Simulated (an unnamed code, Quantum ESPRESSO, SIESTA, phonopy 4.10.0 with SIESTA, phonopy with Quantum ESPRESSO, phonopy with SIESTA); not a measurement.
# CsIn (Fm-3m): what a setting does to phonons from forces, part 3 of 3

Which setting is enough for the force constants of CsIn (Fm-3m)?

Quantum ESPRESSO 7.5; DFT LDA, scalar-relativistic, plane waves, JTH PAW pseudopotentials (first level; the others are named where they enter).

So far, highest optical zone-centre mode (no LO-TO term) (cm⁻¹): step 5 (from forces to phonons, Quantum ESPRESSO LDA (own cell)) 70.6; step 10 (from forces to phonons, shift 0.001 Å) 85.8; step 13 (from forces to phonons, shift 0.005 Å) 85.7; step 16 (from forces to phonons, shift 0.05 Å) 85.7; step 19 (force constants by phonopy, shift 0.1 Å) 85.8.

The structure was built from a prototype and need not be the compound's stable phase.

## Step 22: Force constants by phonopy, shift 0.2 Å

Level of this step: DFT LDA, numerical atomic orbitals (DZ), PseudoDojo norm-conserving pseudopotentials converted to PSML (phonopy 4.10.0 with SIESTA).

Contents of phonons.py:

```python
import numpy as np
import phonopy

ph = phonopy.load('phonopy_disp.yaml', produce_fc=False, is_nac=False)
f = np.load('forces.npy')
ph.forces = f - f.mean(axis=1, keepdims=True)
ph.produce_force_constants()
ph.symmetrize_force_constants()
ph.run_qpoints([[0, 0, 0]])
print('THz', np.round(ph.qpoints.frequencies[0], 3))
ph.set_irreps([0, 0, 0], degeneracy_tolerance=0.05)
ph.show_irreps()
```

On the command line:

```sh
> python phonons.py
```

Log:

```text
THz [0.    0.    0.    2.575 2.575 2.575]

-------------------------------
  Irreducible representations
-------------------------------
q-point: [0. 0. 0.]
Point group: m-3m
Point group at q-point: m-3m

Original rotation matrices:

     1         2         3         4         5         6
 --------  --------  --------  --------  --------  --------
  1  0  0  -1  0  0   1  1  1  -1 -1 -1   0  1  0   0 -1  0
  0  1  0   0 -1  0   0  0 -1   0  0  1   1  0  0  -1  0  0
  0  0  1   0  0 -1  -1  0  0   1  0  0  -1 -1 -1   1  1  1

     7         8         9        10        11        12
 --------  --------  --------  --------  --------  --------
[...]
13        14        15        16        17        18
 --------  --------  --------  --------  --------  --------
[...]
37        38        39        40        41        42
[...]
43        44        45        46        47        48
[...]
Transformation matrix:

 0.000  0.500  0.500
 0.500  0.000  0.500
 0.500  0.500  0.000

Rotation matrices after transformation matrix:

[...]
C4        S4       C4^2       sgh       C2        sgd
[...]
C4^2       sgh       C2        sgd       C3        S6
[...]
C2        sgd       C3        S6        C4        S4
[...]
C3        S6        C2        sgd       C3        S6
[...]
C4        S4        C3        S6        C4        S4
[...]
C3        S6        C2        sgd       C3        S6
 --------  --------  --------  --------  --------  --------
[...]
C2        sgd       C3        S6        C4        S4
 --------  --------  --------  --------  --------  --------
[...]
0  0 -1   0  0  1   0  0 -1   0  0  1   0  0 -1   0  0  1
  0 -1  0   0  1  0  -1  0  0   1  0  0   0  1  0   0 -1  0

Character table:

  1 (  -0.000): T1u
    ( 3,   0.0) ( 3, 180.0) ( 1,   0.0) ( 1, 180.0) ( 1, 180.0) ( 1,   0.0)
    ( 1,   0.0) ( 1, 180.0) ( 1, 180.0) ( 1,   0.0) ( 1, 180.0) ( 1,   0.0)
    ( 1, 180.0) ( 1,   0.0) ( 1, 180.0) ( 1,   0.0) ( 0,   0.0) ( 0,   0.0)
[...]
4 (   2.575): T1u
[...]
( 0,   0.0) ( 0,   0.0) ( 1, 180.0) ( 1,   0.0) ( 0,   0.0) ( 0,   0.0)
    ( 1, 180.0) ( 1,   0.0) ( 0,   0.0) ( 0,   0.0) ( 1,   0.0) ( 1, 180.0)
```

The highest optical mode goes from 71 cm⁻¹ in the first run to 86 cm⁻¹ in the same cell.

## Step 23: The two compared: Quantum ESPRESSO LDA JTH PAW 40 (own cell) and SIESTA LDA DZ, shift 0.2 A

Numbers from this step:

* root-mean-square difference: 15.3 cm⁻¹
* largest difference: 15.3 cm⁻¹

Optical modes, paired by symmetry label. Frequencies side by side, by row:

```
q (reciprocal lattice)  mode  Quantum ESPRESSO LDA JTH PAW 40 (own cell) (cm⁻¹)  SIESTA LDA DZ, shift 0.2 A (cm⁻¹)
                 0 0 0     4                                              70.59                              85.89
                 0 0 0     5                                              70.59                              85.89
                 0 0 0     6                                              70.59                              85.89
```

The largest difference on the solved modes is 15.3 cm⁻¹, 22 % of the first level's highest frequency, on a mode that goes from 71 to 86 cm⁻¹.

## Step 24: All levels side by side

Results are set side by side.

Optical modes at the zone centre, no LO-TO term. Levels:

```
                                     level  volume (Å³/atom)  highest (cm⁻¹)  median (cm⁻¹)  lowest optical (cm⁻¹)  imaginary modes
Quantum ESPRESSO LDA JTH PAW 40 (own cell)             51.78            70.6           70.6                   70.6                0
                SIESTA LDA DZ, shift 0.02 A             51.78            85.7           85.7                   85.7                0
               SIESTA LDA DZ, shift 0.001 A             51.78            85.8           85.8                   85.8                0
               SIESTA LDA DZ, shift 0.005 A             51.78            85.7           85.7                   85.7                0
                SIESTA LDA DZ, shift 0.05 A             51.78            85.7           85.7                   85.7                0
                 SIESTA LDA DZ, shift 0.1 A             51.78            85.8           85.8                   85.8                0
                 SIESTA LDA DZ, shift 0.2 A             51.78            85.9           85.9                   85.9                0
```

The highest mode spans 70.6 to 85.9 cm⁻¹ over the rows.

## Step 25: What came out

```
space group after relaxation                                                : Fm-3m
highest and lowest optical mode, Quantum ESPRESSO LDA JTH PAW 40 (own cell) : 71 and 71 cm⁻¹
highest and lowest optical mode, SIESTA LDA DZ, shift 0.02 A                : 86 and 86 cm⁻¹
highest and lowest optical mode, SIESTA LDA DZ, shift 0.001 A               : 86 and 86 cm⁻¹
highest and lowest optical mode, SIESTA LDA DZ, shift 0.005 A               : 86 and 86 cm⁻¹
highest and lowest optical mode, SIESTA LDA DZ, shift 0.05 A                : 86 and 86 cm⁻¹
highest and lowest optical mode, SIESTA LDA DZ, shift 0.1 A                 : 86 and 86 cm⁻¹
highest and lowest optical mode, SIESTA LDA DZ, shift 0.2 A                 : 86 and 86 cm⁻¹
highest optical zone-centre mode (no LO-TO term) (first level)              : 70.6 cm⁻¹
```

**Reading.** Beside shift 0.02 A, shift 0.001 A, shift 0.005 A, shift 0.05 A, shift 0.1 A and shift 0.2 A hold all modes within the tolerance of 1 cm⁻¹, so every setting tried is enough at that level. Against the plane-wave reference shift 0.02 A misses by 21 % of its highest frequency (root mean square), an offset that the series doesn't resolve (program, basis, potentials). With Quantum ESPRESSO LDA the optical modes of CsIn at the zone centre lie at 71 cm⁻¹, so it is stable at Γ. No row of the table has an imaginary mode at the zone centre; other wavevectors were not solved. All members share one cell. Only the limit of small shifts gives harmonic frequencies; anharmonic terms grow as the square of the shift, soonest in soft modes. Linewidths and thermal expansion are left out. Spin-orbit coupling is left out, which can matter for the heavy elements here. In a metal the frequencies hang on the k mesh and the smearing, most of all near Kohn anomalies. The unnamed code's run uses PAW files made for PBE under another functional. The structure is a hypothetical one, built on a prototype. The electrons are smeared by 0.1 eV in the forces, which acts like an electron temperature; in a metal or semimetal, modes can move by several per cent with it and with the k mesh.

Wall times in the study that this comes from, which may hold more runs than are used here (LDA, CsIn, 2 atoms), all on 2 threads of Arm Neoverse N1, shared host:

| program | run | k-mesh | cutoff | basis | supercell | runs | wall time |
| --- | --- | --- | --- | --- | --- | --- | --- |
| unnamed code | SCF | 4×4×4 | 420 eV | – | – | 1 | 1.1 s |

[Host names and launcher messages were left out of these logs when they were recorded.]

[Logs are printed without paths, hosts, clocks, repeated set-up lines and the standing remarks that a program may print on its own settings, such as how far it seeks lower states.]

[Hosts, paths, dates, database ids (printed as entryN), source tags and the programs' standing remarks are cut or masked in the printed files.]
